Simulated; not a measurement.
# 5-layer F-CC-F chair (AA) in a perpendicular field, part 2 of 2

Wanted: the out-of-plane response of the 5-layer F-CC-F chair (AA). A positive field points along +c.

Plane-wave DFT, PBE-D3(BJ), built-in PAW.

So far. Step 4 (Single point, field 0.1 V/Å): The dipole is 0.0556 e·Å, and the gap 2.168 eV. Step 5 (Atoms held, field -0.1 V/Å): The dipole is -0.0556 e·Å, and the gap 2.168 eV.

## 6. Single point, field 0.2 V/Å

input.yaml reads:

```yaml
crystal:
  lattice:
    - [2.5975699159, 0.0, 0.0]
    - [-1.2987849579, 2.2495615352, 0.0]
    - [0.0, 0.0, 44.958828626]
  atoms:
    - { symbol: F, position: [0.6666666667, 0.3333333333, 0.2001831515] }
    - { symbol: C, position: [0.6666666667, 0.3333333333, 0.2306875122] }
    - { symbol: C, position: [0.3333333333, 0.6666666667, 0.2416344986] }
    - { symbol: F, position: [0.3333333333, 0.6666666667, 0.2721318267] }
    - { symbol: F, position: [0.6666666667, 0.3333333333, 0.3321560995] }
    - { symbol: C, position: [0.6666666667, 0.3333333333, 0.3626529187] }
    - { symbol: C, position: [0.3333333333, 0.6666666667, 0.3735974248] }
    - { symbol: F, position: [0.3333333333, 0.6666666667, 0.4040940883] }
    - { symbol: F, position: [0.6666666667, 0.3333333333, 0.4640311128] }
    - { symbol: C, position: [0.6666666667, 0.3333333333, 0.4945277681] }
    - { symbol: C, position: [0.3333333333, 0.6666666667, 0.5054722319] }
    - { symbol: F, position: [0.3333333333, 0.6666666667, 0.5359688872] }
    - { symbol: F, position: [0.6666666667, 0.3333333333, 0.5959059117] }
    - { symbol: C, position: [0.6666666667, 0.3333333333, 0.6264025752] }
    - { symbol: C, position: [0.3333333333, 0.6666666667, 0.6373470813] }
    - { symbol: F, position: [0.3333333333, 0.6666666667, 0.6678439005] }
    - { symbol: F, position: [0.6666666667, 0.3333333333, 0.7278681733] }
    - { symbol: C, position: [0.6666666667, 0.3333333333, 0.7583655014] }
    - { symbol: C, position: [0.3333333333, 0.6666666667, 0.7693124878] }
    - { symbol: F, position: [0.3333333333, 0.6666666667, 0.7998168485] }
kpoints:
  mp_grid: { grid: [24, 24, 1] }
  band_path:
    path: [[0, 0, 0], [0.5, 0, 0], [0.33333333, 0.33333333, 0], [0, 0, 0]]
    npoints: 16
hamiltonian:
  xc: pbe
  dispersion: d3bj
scf:
  occupations: { method: fermi_dirac, width: 0.02585 }
  convergence: { dr2_threshold: 1.0e-10 }
efield:
  axis: 3
  dipole_correction: true
  ramp_position: 0.9615
  ramp_width: 0.077
  amplitude: 0.2
output:
  write_potential: true
  write_density: true
  volumetric_format: npy
```

Started as:

```console
$ dft run input.yaml --threads 4 --pin off --max-ram 8192MiB --backend cpu --events-out ev --progress --plain --runs-dir out
```

Elapsed: 81 s, on 4 threads of Arm Neoverse V1, shared host; peak memory 1.5 GiB.

The dipole is 0.111 e·Å, and the gap 1.196 eV.

## 7. Single point, field 0.3 V/Å

input.yaml: that of step 6 with these lines changed.

```diff
@@ -40,5 +40,5 @@
   dipole_correction: true
-  ramp_position: 0.9615
-  ramp_width: 0.077
-  amplitude: 0.2
+  ramp_position: 0.9599
+  ramp_width: 0.0802
+  amplitude: 0.3
 output:
```

The job ended after 82 s (4 threads; peak memory 1.5 GiB).

The dipole is 0.167 e·Å, and the gap 0.229 eV.

## 8. Response, atoms held

This step: plane-wave DFT, PBE-D3(BJ), built-in PAW; response to a field along the normal, atoms held.

The dipoles give the slope, and the difference of two potentials shows where the field is screened.

Numbers from this step:

| Item | Value |
| --- | --- |
| equivalent conductor thickness p/(ε₀AE) | 17.20 Å |
| distance between the outer atoms | 26.96 Å |

Dipole of the cell against applied field:

```
applied field (V/Å)  dipole of the cell (e·Å)
             -0.100                   -0.0556
              0.000                    4.9e-7
              0.100                    0.0556
              0.200                     0.111
              0.300                     0.167
```

The local field over applied field oscillates, so the rows of the table below give means over windows of 5.9 Å about each position, cut where the curve ends. Its maxima inside the range that stand out by 2 % of the span (Å: value): 13.6: 0.632, 19.5: 0.632, 25.4: 0.632, 31.3: 0.632. Its minima: 10.7: 0.224, 16.6: 0.224, 22.5: 0.224, 28.4: 0.224, 34.3: 0.224.

Local field over the applied field, running mean. From the potentials at -0.1 and 0.1 V/Å; running mean over 2.8 Å. Local field over applied field against z; means over each step:

| z (Å) | local field over applied field |
| --- | --- |
| 7.02 | 0.791 |
| 12.92 | 0.421 |
| 18.82 | 0.421 |
| 24.72 | 0.421 |
| 30.62 | 0.421 |
| 36.52 | 0.608 |

The induced electron density oscillates, so the rows of the table below give means over windows of 2 Å about each position, cut where the curve ends. Its first 14 maxima inside the range that stand out by 2 % of the span (Å: e/Å³ per V/Å): 8.6: 0.00453, 9.3: 0.00142, 10.4: 0.00433, 11.5: 0.00119, 12.2: -3.5e-5, 14.5: 0.00456, 15.2: 0.00145, 16.3: 0.00447, 17.4: 0.00116, 18.1: -1.1e-4, 20.4: 0.00456, 21.1: 0.00137, 22.2: 0.00447, 23.3: 0.00112. Its first 14 minima: 9.0: 5.5e-5, 9.7: -0.00119, 10.8: -0.00416, 11.9: -0.00135, 12.6: -0.00449, 14.9: 2.1e-4, 15.6: -0.00115, 16.7: -0.00377, 18.0: -0.00122, 18.7: -0.00452, 20.9: 2.8e-4, 21.6: -0.00112, 22.8: -0.00447, 23.9: -0.00137.

Electrons, planar mean, per unit field. The induced electron density by z; means over each step:

| z (Å) | induced electron density (e/Å³ per V/Å) |
| --- | --- |
| 6 | 1.7e-5 |
| 8 | 0.00192 |
| 10 | 2.3e-4 |
| 12 | -0.00148 |
| 14 | 0.00119 |
| 16 | 1.8e-4 |
| 18 | -0.00143 |
| 20 | 0.00135 |
| 22 | 3.2e-5 |
| 24 | -0.00150 |
| 26 | 0.00149 |
| 28 | -7.4e-5 |
| 30 | -0.00150 |
| 32 | 0.00156 |
| 34 | -6.5e-5 |
| 36 | -0.00156 |
| 38 | -3.5e-4 |
| 40 | -7.1e-7 |

The smaller of the gaps on the path and on the k-mesh, counted as 0 under 0.03 eV; in a wide-gap layer a fall can come from a state in the tilted vacuum. Gap against applied field:

```
applied field (V/Å)  gap (eV)
             -0.100      2.17
              0.000      3.01
              0.100      2.17
              0.200      1.20
              0.300     0.229
```

By hand: between -0.1 and 0.1 V/Å the dipole changes by 0.1111 e·Å, a slope of 0.5556 e·Å²/V. A perfect conductor of thickness t has p = ε₀AEt, so t = 180.95 × 0.5556 / 5.843 = 17.20 Å (e/ε₀ = 180.95 V·Å, A in Å²).

The induced dipole is that of a conductor 17.20 Å thick.

## 9. Outcome

| Property | Result |
| --- | --- |
| gap without field | 3.01 eV |
| ionisation energy, upper face | 7.69 eV |
| electron affinity, upper face | 4.68 eV |
| equivalent conductor thickness, atoms held | 17.2 Å |

The induced dipole equals that of a perfect conductor 17.20 Å thick, while the outer atoms lie 26.96 Å apart; an out-of-plane ε follows only once a thickness t is chosen, by 1 − 1/ε = 17.20 Å / t. The gap goes from 3.01 eV to 0.23 eV at 0.3 V/Å. In a field the lowest empty level of a wide-gap layer can be a state in the vacuum, whose place depends on the cell. With the field reversed the gap is 2.17 eV at -0.1 V/Å. Semilocal functionals give gaps that are too small, and excitons are not included.

[Logs are printed without paths, hosts, clocks, repeated set-up lines and the standing remarks that a program may print on its own settings, such as how far it seeks lower states.]

[Hosts, paths, dates, database ids (printed as entryN), source tags and the programs' standing remarks are cut or masked in the printed files.]

[Maps of the electrostatic potential energy from the program leave out the sawtooth potential of an applied field or a dipole correction, so their vacuum need not be flat; planar profiles and work functions include it.]
